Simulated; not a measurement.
## In2S3 (alpha (ferroelectric) quintuple layer): band gap by G0W0 on PBE

Aim: the quasiparticle gap of In2S3 (alpha (ferroelectric) quintuple layer), starting from PBE.

Calculated with an electronic-structure code; PBE, then G0W0 on it, plane waves, PAW.

### 1. The structure

The cell holds 5 atoms: 3 S and 2 In. Cell: a = 3.930 Å, b = 3.930 Å, c = 40.800 Å, α = 90.0°, β = 90.0°, γ = 120.0°. Vacuum lies along c.

The start is a generated structure, not a measured one. The default PAW set here is soft_2. Its files were made with PBE. The Coulomb interaction is cut off across the vacuum.

### 2. Relaxation

The structure is relaxed first.

This step: DFT, PBE, plane waves, PAW.

input.yaml

```yaml
crystal:
  lattice:
    - [3.93, 0.0, 0.0]
    - [-1.965, 3.4034798369, 0.0]
    - [0.0, 0.0, 40.8]
  atoms:
    - { symbol: S, position: [0.0, 0.0, 0.5833333333] }
    - { symbol: In, position: [0.3333333333, 0.6666666667, 0.5526960784] }
    - { symbol: S, position: [0.3333333333, 0.6666666667, 0.4901960784] }
    - { symbol: In, position: [0.6666666667, 0.3333333333, 0.4485294118] }
    - { symbol: S, position: [0.0, 0.0, 0.4166666667] }
  periodic: [true, true, false]
kpoints:
  mp_grid: { grid: [6, 6, 1] }
hamiltonian:
  xc: pbe
scf:
  occupations: { method: fermi_dirac, width: 0.02 }
relax:
  f_tol: 0.01
  max_steps: 100
  cell: {}
```

Started as:

```console
dft run input.yaml --threads 8 --pin off --max-ram 17510MiB --backend cpu --events-out ev --progress --plain --runs-dir out
```

Numbers of over 12 decimals in the logs are rounded to 6 here.

Output:

```text
Engine: dft, x86_64-unknown-linux-gnu
Pseudopotentials: kind: paw
Pseudopotential: S, paw, valence charge 6, recommended cutoff 420 eV (normal), S.paw
Pseudopotential: In, paw, valence charge 13, recommended cutoff 420 eV (normal), In.paw
Functional definition: PBE
  parameter kappa = 0.804
  parameter beta = 0.066725
  exchange = pbe_x(kappa = kappa, mu = beta*pi^2/3)
  correlation = pbe_c(beta = beta)
Crystal: 5 atoms, lattice volume = 545.728 Å³
Basis set: ecut = 420 eV, 10769 PW (Γ), exchange–correlation on 54×54×576 points (8 copies of the dense FFT grid, shifted against one another)
Bands: 27, of which v1, the nominal top of the filled ones, is band 22 counted from 1 (21 counted from 0)
Symmetry: 6 space group operations
Space group: P3m1 (ITA 156), of the structure as read, at distance tolerance 8.2e-5 Å
k-points: 7 of 36 (time reversal used)
Non-local potential: S, projectors of the file, l = 0: 2, l = 1: 2, l = 2: 2
Non-local potential: In, projectors of the file, l = 0: 2, l = 1: 2, l = 2: 2, l = 3: 2
PAW form: soft (Blöchl's): semilocal exchange-correlation on the pseudo side does not see the compensation charge
PAW one-centre angular grid: S, 110 points (default); XC on 64 Gauss nodes
PAW one-centre angular grid: In, 590 points (default); XC on 64 Gauss nodes
Initial density: superposition of atomic densities (neutral atoms: chi_scale 0, normalization atom), corrected by the library's trained network
Initial wavefunctions: pseudopotential atomic-orbital guess
Functional: x = pbe(κ = 0.804, μ = 0.219515), c = pbe(β = 0.066725)
SCF iter   1: F=—  HF=-13904.399161 eV  |F-HF|=—  |Δ(HF+E_count)|=         —  Δρ=6.08e-4  dr2=2.18e-2  ethr=1.77e-3  ⟨swp⟩=14.3  Hψ=1406  notcnv=0
preconditioner: auto → Resta (q_TF=auto, 1.793 Å⁻¹)  ε∞=1.7  [insulator: Δε(μ)=0.942 eV  Ē_g=12.695 eV  σ=0.020 eV  W_gap=1.00  n_scr=22 (ndim 8)  ℏωp=10.5 eV  f_vac=0.744  D(μ)=0.00/eV (n_scr^D=0)  ε∞_Penn≈1.7  vacuum switching on, ρ_ref=1.2e-2 e/Å³]
SCF iter   2: F=—  HF=-13904.407485 eV  |F-HF|=—  |Δ(HF+E_count)|=   8.32e-3  Δρ=1.22e-3  dr2=1.19e-1  ethr=4.95e-5  ⟨swp⟩=5.3  Hψ=508  notcnv=0  defer=6
SCF iter   3: F=—  HF=-13904.397465 eV  |F-HF|=—  |Δ(HF+E_count)|=   1.00e-2  Δρ=2.45e-4  dr2=1.09e-3  ethr=4.95e-5  ⟨swp⟩=3.7  Hψ=278  notcnv=0  defer=6
SCF iter   4: F=—  HF=-13904.397824 eV  |F-HF|=—  |Δ(HF+E_count)|=   3.59e-4  Δρ=1.17e-4  dr2=2.43e-4  ethr=2.47e-6  ⟨swp⟩=2.7  Hψ=431  notcnv=0  defer=6
SCF iter   5: F=—  HF=-13904.397878 eV  |F-HF|=—  |Δ(HF+E_count)|=   5.38e-5  Δρ=6.15e-5  dr2=3.92e-5  ethr=5.53e-7  ⟨swp⟩=2.9  Hψ=347  notcnv=0  defer=6
SCF iter   6: F=—  HF=-13904.398050 eV  |F-HF|=—  |Δ(HF+E_count)|=   1.72e-4  Δρ=2.45e-5  dr2=3.34e-6  ethr=8.92e-8  ⟨swp⟩=2.7  Hψ=351  notcnv=0  defer=6
SCF iter   7: F=—  HF=-13904.398055 eV  |F-HF|=—  |Δ(HF+E_count)|=   4.91e-6  Δρ=7.79e-6  dr2=4.02e-7  ethr=7.59e-9  ⟨swp⟩=2.9  Hψ=369  notcnv=0  defer=6
SCF iter   8: F=-13904.398055 eV  HF=-13904.398055 eV  |F-HF|=4.25e-8  |Δ(HF+E_count)|=   5.64e-7  Δρ=2.58e-6  dr2=6.10e-8  ethr=2.27e-10  ⟨swp⟩=6.6  Hψ=870  notcnv=0
SCF 1 converged in 8 iterations: F = -13904.398055 eV  dr2 = 6.10e-8
  greatest PAW one-centre occupation: 0.985 electrons in one spin orbital (limit 2), on the In atom at site 3 (counted from 0), in its partial waves of l = 2
relax step   1: F+E_penalty+E_count = -13904.39805527 eV  Δ(F+E_penalty+E_count) = +0.000e0 eV  max|allowed force component| = 6.876e-1 eV/Å  Δτ_max = 0.0000 Å  P = -1.758 N/m  Ω = 545.728 Å³  fix = [c, alpha, beta]  reactions: c +0.000 N/m  (8 SCF iters, dr2 threshold 1.00e-7 eV, accepted)
[...]
relax step   2: F+E_penalty+E_count = -13904.57182164 eV  Δ(F+E_penalty+E_count) = -1.738e-1 eV  max|allowed force component| = 1.323e-1 eV/Å  Δτ_max = 0.1947 Å  P = +0.167 N/m  Ω = 543.583 Å³  energy of the carried Pulay correction = +8.943e-5 eV  fix = [c, alpha, beta]  reactions: c +0.000 N/m  (8 SCF iters, dr2 threshold 5.00e-7 eV, accepted)
[...]
relax step   3: F+E_penalty+E_count = -13904.57402638 eV  Δ(F+E_penalty+E_count) = -2.205e-3 eV  max|allowed force component| = 2.146e-2 eV/Å  Δτ_max = 0.0224 Å  P = +0.115 N/m  Ω = 544.632 Å³  energy of the carried Pulay correction = +4.564e-5 eV  fix = [c, alpha, beta]  reactions: c +0.000 N/m  (6 SCF iters, dr2 threshold 5.00e-7 eV, accepted)
[...]
relax step   4: F+E_penalty+E_count = -13904.57411371 eV  Δ(F+E_penalty+E_count) = -8.732e-5 eV  max|allowed force component| = 4.028e-3 eV/Å  Δτ_max = 0.0028 Å  P = +0.030 N/m  Ω = 545.195 Å³  energy of the carried Pulay correction = +2.216e-5 eV  fix = [c, alpha, beta]  reactions: c +0.000 N/m  (6 SCF iters, dr2 threshold 2.88e-8 eV, accepted)
[...]
relax step   5: F+E_penalty+E_count = -13904.57409333 eV  Δ(F+E_penalty+E_count) = +2.038e-5 eV  max|allowed force component| = 4.019e-3 eV/Å  Δτ_max = 0.0000 Å  P = +0.032 N/m  Ω = 545.195 Å³  fix = [c, alpha, beta]  reactions: c +0.000 N/m  stress off target by 3.23e-2 N/m on what of the cell is left free  SCF on the basis re-selected at this cell (its energy is not comparable with the rows above)  (7 SCF iters)
basis re-selected at this cell: Δ(F+E_penalty+E_count) = +2.038e-5 eV, ΔP = +0.002 N/m vs the last step (what re-selecting the basis moved, of the pressure what is left beyond the Pulay correction that the steps carried, after the strain that the cell walked since its last selection, with what the two solves' SCF thresholds leave and, on support functions, any second-order correction that the steps lacked; it is no m [...]
SCF converged after 7 iterations
Free energy (F): -13904.574093 eV
Harris-Foulkes:  -13904.574093 eV  (|F-HF|=1.35e-10)
Internal energy: -13904.574093 eV  (E = F + TS)
E sigma→0 (E₀):  -13904.574093 eV
Fermi energy:    -5.735615 eV
--- Per-component energies (eV) ---
  E_band       = -667.665032
  E_kinetic    = 803.994758
  E_local      = -101404.520954  (includes V_loc(G=0)·N_el)
  E_nonlocal   = 823.069754
  E_hartree    = 50097.830281
  E_xc         = -718.751696
  E_vxc        = -456.921711  (∫ρ·V_xc dr)
  E_paw        = -10115.625960  (= ΣΔE_a)
  E_vpaw       = -628.947111  (= ΣTr[D̂ρ^β])
  E_aug_tail   = 0.000057  (compensation charges beyond the density's cutoff)
  E_ewald      = 46609.429668
  E_smearing   = -0.000000  (= −TS)
  E_closure    = -0.000000  (closes the sum)
  Σ components = -13904.574093   (vs F -13904.574093, Δ=0.00e0)
--- Forces (eV/Å), atoms counted from 1 ---
  atom   1  S     -0.00000000    -0.00000000    -0.00049370
  atom   2  In     0.00000000     0.00000000     0.00264951
  atom   3  S      0.00000000    -0.00000000    -0.00401932
  atom   4  In     0.00000000    -0.00000000    -0.00035763
  atom   5  S      0.00000000     0.00000000     0.00221941
  max |Σ_I F_I| component: 1.73e-6 eV/Å
--- 2D stress c σ (N/m, compression-positive) ---
        0.032269       0.000000      -0.000000
       -0.000000       0.032269      -0.000000
       -0.000000      -0.000000       0.000000
  P = ½ c Tr σ = 0.0323 N/m
--- Relaxed structure (4 steps of the walk, 4 accepted, 1 SCFs on fresh bases) ---
  F+E_penalty+E_count = -13904.57409333 eV   max|allowed force component| = 4.019e-3 eV/Å   (the final SCF, on the basis selected at the relaxed cell)
  cell:  # Å, volume = 545.1954 Å³
    - [3.928083, -1.418688801045626e-19, 0]
    - [-1.964042, 3.401820, 0]
    - [0, 0, 40.8]
  atoms:
    - { symbol: S, position: [-1.4802973661453336e-17, -3.330669073907781e-17, 0.578046] }
    - { symbol: In, position: [0.333333, 0.666667, 0.549977] }
    - { symbol: S, position: [0.333333, 0.666667, 0.490900] }
    - { symbol: In, position: [0.666667, 0.333333, 0.451019] }
    - { symbol: S, position: [-1.4802973661453336e-17, -3.33066907390778e-17, 0.421480] }
```

Elapsed: 5 s, on 8 threads of Intel Xeon 6975P-C (Granite Rapids), shared host; peak memory 0.95 GiB.

The steps of the relaxation:

```
step  energy less that of the first step (eV)  largest force component (eV/Å)  volume (Å³)
   1                                   0.0000                          0.6876       545.73
   2                                  -0.1738                          0.1323       543.58
   3                                  -0.1760                          0.0215       544.63
   4                                  -0.1761                          0.0040       545.20
  5*                                  -0.1760                          0.0040       545.20
```

Relaxation steps marked * repeat the geometry before them on a plane-wave basis chosen anew for their cell, so energy and pressure can jump there.

Forces are held to the 6 operations that the run works with; a distortion that breaks them can't arise in this run.

```
cell as run  before  after  change
      a (Å)   3.930  3.928  -0.0 %
      b (Å)   3.930  3.928  -0.0 %
```

The atoms that moved most (Å, along periodic axes as changes of fractional coordinates times the final cell, across vacuum about the mean position):

```
atom     dx     dy      dz  length
  S1  0.000  0.000  -0.216   0.216
  S5  0.000  0.000   0.196   0.196
 In2  0.000  0.000  -0.111   0.111
 In4  0.000  0.000   0.102   0.102
  S3  0.000  0.000   0.029   0.029
```

The relaxed structure:

```xyz
5
Lattice="3.9281 0.0000 0.0000 -1.9640 3.4018 0.0000 0.0000 0.0000 40.8000" Properties=species:S:1:pos:R:3
S     0.0000    0.0000   23.5843
In    0.0000    2.2679   22.4391
S     0.0000    2.2679   20.0287
In    1.9640    1.1339   18.4016
S     0.0000    0.0000   17.1964
```

### 3. The PBE band structure

Levels along a band path and on the mesh show where this functional puts the band edges.

The cell differs from the one that the last finished run ended in (c 40.800 → 36.000 Å).

input.yaml

```yaml
crystal:
  lattice:
    - [3.9280832381, 0.0, 0.0]
    - [-1.9640416191, 3.4018198724, 0.0]
    - [0.0, 0.0, 36.0]
  atoms:
    - { symbol: S, position: [0.0, 0.0, 0.5887208904] }
    - { symbol: In, position: [0.3333333333, 0.6666666667, 0.5569093653] }
    - { symbol: S, position: [0.3333333333, 0.6666666667, 0.489955579] }
    - { symbol: In, position: [0.6666666667, 0.3333333333, 0.4447571059] }
    - { symbol: S, position: [0.0, 0.0, 0.4112791096] }
  periodic: [true, true, false]
kpoints:
  mp_grid: { grid: [6, 6, 1] }
  band_path:
    path:
      - [0, 0, 0]
      - [0.5, 0, 0]
      - [0.3333333333333, 0.3333333333333, 0]
      - [0, 0, 0]
    npoints: 10
hamiltonian:
  xc: pbe
scf:
  occupations: { method: fermi_dirac, width: 0.02 }
  n_extra_bands: 5
output:
  eigenvalues: true
  forces: true
  stress: true
  write_density: true
  write_potential: true
  elf: true
  volumetric_format: npy
```

Output:

```text
[...]
Crystal: 5 atoms, lattice volume = 481.055 Å³
Basis set: ecut = 420 eV, 9529 PW (Γ), exchange–correlation on 54×54×486 points (8 copies of the dense FFT grid, shifted against one another)
Bands: 27, of which v1, the nominal top of the filled ones, is band 22 counted from 1 (21 counted from 0)
Symmetry: 6 space group operations
[...]
k-points: 7 of 36 (time reversal used)
[...]
SCF iter   1: F=—  HF=-13904.573551 eV  |F-HF|=—  |Δ(HF+E_count)|=         —  Δρ=6.54e-4  dr2=6.42e-3  ethr=1.77e-3  ⟨swp⟩=13.4  Hψ=1386  notcnv=0
[...]
SCF iter   8: F=-13904.574077 eV  HF=-13904.574077 eV  |F-HF|=1.37e-8  |Δ(HF+E_count)|=   1.37e-7  Δρ=2.61e-6  dr2=4.44e-8  ethr=2.27e-10  ⟨swp⟩=23.6  Hψ=2142  notcnv=0
SCF 1 converged in 8 iterations: F = -13904.574077 eV  dr2 = 4.44e-8
[...]
NSCF: frozen V_eff on 31 k-points
SCF converged after 8 iterations
Free energy (F): -13904.574077 eV
[...]
Internal energy: -13904.574077 eV  (E = F + TS)
E sigma→0 (E₀):  -13904.574077 eV
Fermi energy:    -5.735503 eV
[...]
--- Forces (eV/Å), atoms counted from 1 ---
  atom   1  S     -0.00000000    -0.00000000    -0.00053669
  atom   2  In     0.00000000     0.00000000     0.00270285
  atom   3  S     -0.00000000    -0.00000000    -0.00409657
  atom   4  In     0.00000000    -0.00000000    -0.00029362
  atom   5  S      0.00000000     0.00000000     0.00223511
  max |Σ_I F_I| component: 1.11e-5 eV/Å
--- 2D stress c σ (N/m, compression-positive) ---
        0.032335       0.000000       0.000000
        0.000000       0.032335       0.000000
        0.000000       0.000000       0.000000
  P = ½ c Tr σ = 0.0323 N/m
--- Band table (eV; the first three rows and the last of 7) ---
  k-point 0: bands = [... 18 lower, -6.7151, -6.7151, -6.4116, -6.4116, -5.1723, -3.7083, -2.0899 (-2.0899°), -1.1150, ... 1 higher]
  k-point 1: bands = [... 18 lower, -7.2446, -7.1597, -6.7779, -6.3352, -4.3410, -3.0722, -2.0055 (-2.0055°), -1.2303, ... 1 higher]
  k-point 2: bands = [... 18 lower, -7.8755, -7.7443, -6.8060, -6.4055, -4.0616, -3.4858, -2.6836, -0.9172, ... 1 higher]
  k-point 6: bands = [... 18 lower, -8.3576, -8.2989, -7.6718, -6.4845, -3.4069, -3.2730, -1.8683, -0.9536, ... 1 higher]
  ° read free of the cell's end (the report's vacuum.weakly_bound_levels)
```

It took 2.8 s on 8 threads; peak memory 1.1 GiB; 18 s of CPU time.

Numbers from this step:

```yaml
filled_bands: 22
gap: 1.163 eV
valence_top_at: k = (0.000, 0.167, 0.000)
conduction_bottom_at: Γ
least_direct_gap: 1.239 eV
cell_height: 36 Å
thickness_between_outer_atoms: 6.388 Å
ionisation_potential_top_face: 5.628 eV
electron_affinity_top_face: 4.465 eV
```

Over mesh and path the gap is 1.163 eV, from k = (0.000, 0.167, 0.000) to k = Γ. The least direct gap found is 1.239 eV, at k = Γ.

The electronic bands at the labelled points (eV, zero at the top of the highest nominally filled band):

```
  point  band 19  band 20  band 21  band 22  band 23  band 24  band 25  band 26
      Γ    -0.38    -0.38    -0.08    -0.08     1.16     2.63     4.25     5.22
halfway    -1.28    -1.14    -0.47    -0.02     2.30     3.13     3.95     5.32
      M    -1.82    -1.65    -0.45    -0.13     2.09     2.54     3.39     5.31
halfway    -2.00    -1.77    -0.89    -0.19     2.68     2.88     4.00     5.39
      K    -2.02    -1.96    -1.34    -0.15     2.93     3.06     4.47     5.38
halfway    -1.93    -0.85    -0.60    -0.29     2.63     3.32     4.29     4.95
      Γ    -0.38    -0.38    -0.08    -0.08     1.16     2.63     4.25     5.22
```

Electrostatic potential energy in the ca plane at fractional y = 0.667, with atoms of In and S within 0.2 Å of it. With pseudopotentials it is smooth inside the atoms' cores, unlike the true potential.

Ten even steps from '0' (-43 eV) to '9' (1 eV), each cell a mean:
```
99999999999999999999888778899999988888889999
99999999999999999998887778899999999888889999
99999999999999999999888778899999988888889999
99999999999999999999998888888899877778899999
99999999999999999999999988743578741147899999
99999999999999999999999998400047500004789999
99999999999999999999999997202037400003789999
99999999999999999999999998400057510005889999
99999999999999999999999988864688752247899999
99999999999999999999988888888999887778899999
```
Columns run along c (16.0 Å, from fractional 0.21 to 0.65 of the cell; values clipped at the 3rd and 97th percentile), rows up along a (3.9 Å). Atoms in or near the plane, at fractional coordinates: In at (0.56, 0.33), S at (0.49, 0.33).

Valence density in the ca plane at fractional y = 0.667, with atoms of In and S within 0.2 Å of it. It is the smooth field of the valence electrons, not physical close to the nuclei.

Ten steps, logarithmic in the rise over the least value, from '0' (0 e/Å³) to '9' (10 e/Å³), each cell a mean:
```
00000000000000000012333221111100001122221000
00000000000000000012333322110000001122221000
00000000000000000012233221111100011222221000
00000000000000000001122112233221122222210000
00000000000000000000111112344432245542110000
00000000000000000000000013454543468974100000
00000000000000000000000013442454479984200000
00000000000000000000000013455543368864100000
00000000000000000000111112344432235542110000
00000000000000000011222211222211112222211000
```
Columns run along c (16.0 Å, from fractional 0.21 to 0.65 of the cell), rows up along a (3.9 Å). Atoms in or near the plane, at fractional coordinates: In at (0.56, 0.33), S at (0.49, 0.33).

(Part 1 of 2 ends here.)

[Paths, hosts, dates, memory and timing lines, banners, echoed tables and standing remarks are left out of the program output.]

[Logs are printed without paths, hosts, clocks, repeated set-up lines and the standing remarks that a program may print on its own settings, such as how far it seeks lower states.]

[Runs of the session that timed out or met a known fault of the program may be left out.]

[Cells called generated may have been cut or substituted from an entry of the Crystallography Open Database or the Materials Project.]

[Hosts, paths, dates, database ids (printed as entryN), source tags and the programs' standing remarks are cut or masked in the printed files.]
